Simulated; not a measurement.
Below: the Im polarisability per area against photon energy of MgI2 (model structure).

Computed with an electronic-structure code: DFT, PBE, plane-wave PAW, default files, scalar-relativistic, independent-particle optical response without local fields. Run with response mesh 12×12×1, line width 0.03 eV, cutoff 420 eV, fixed occupations, geometry relaxed. Values taken over the cell's volume include its vacuum. Excitons and phonon-assisted transitions are missing, and so are local fields; PBE gaps are as a rule too small, which pulls the onset down and the polarisability up.

The Im polarisability per area, E ∥ x or y has structure finer than the step of the table below, so its rows give means over 0.25 eV, whole bins alone (the curve runs from 0 to 10 eV). Peaks (eV: height): 5.350: 11.9, 5.950: 11.9, 6.950: 12.4, 7.450: 11.6.

Table of Im polarisability per area, E ∥ x or y by photon energy; means over each step:

```csv
photon energy (eV),"Im polarisability per area, E ∥ x or y (Å)"
3.75,0
4.00,0.576
4.25,1.20
4.50,2.05
4.75,3.98
5.00,7.55
5.25,9.96
5.50,9.82
5.75,9.03
6.00,10.0
6.25,9.03
6.50,9.92
6.75,10.5
7.00,11.2
7.25,9.32
7.50,10.4
7.75,8.36
8.00,7.70
8.25,6.87
8.50,4.70
8.75,3.90
9.00,3.06
9.25,2.42
9.50,2.18
9.75,2.50
```

What does this show?

Light drives vertical transitions, so the absorption sets in only above the least direct gap, 3.95 eV, apart from the broadening. Distinct peaks of the Im polarisability per area, E ∥ x or y stand at 5.35, 5.95, 6.95 and 7.45 eV; the one at 6.95 eV is strongest. It passes 3 % of its top at 4 eV.

Cost of the run (SCF and optical response, PBE, MgI2, 6 atoms, k-mesh 8×8×1, cutoff 420 eV, dense mesh 12×12×1): 59 s of wall time on 4 threads of Arm Neoverse V2, shared host.

[Logs are printed without paths, hosts, clocks, repeated set-up lines and the standing remarks that a program may print on its own settings, such as how far it seeks lower states.]

[Hosts, paths, dates, database ids (printed as entryN), source tags and the programs' standing remarks are cut or masked in the printed files.]
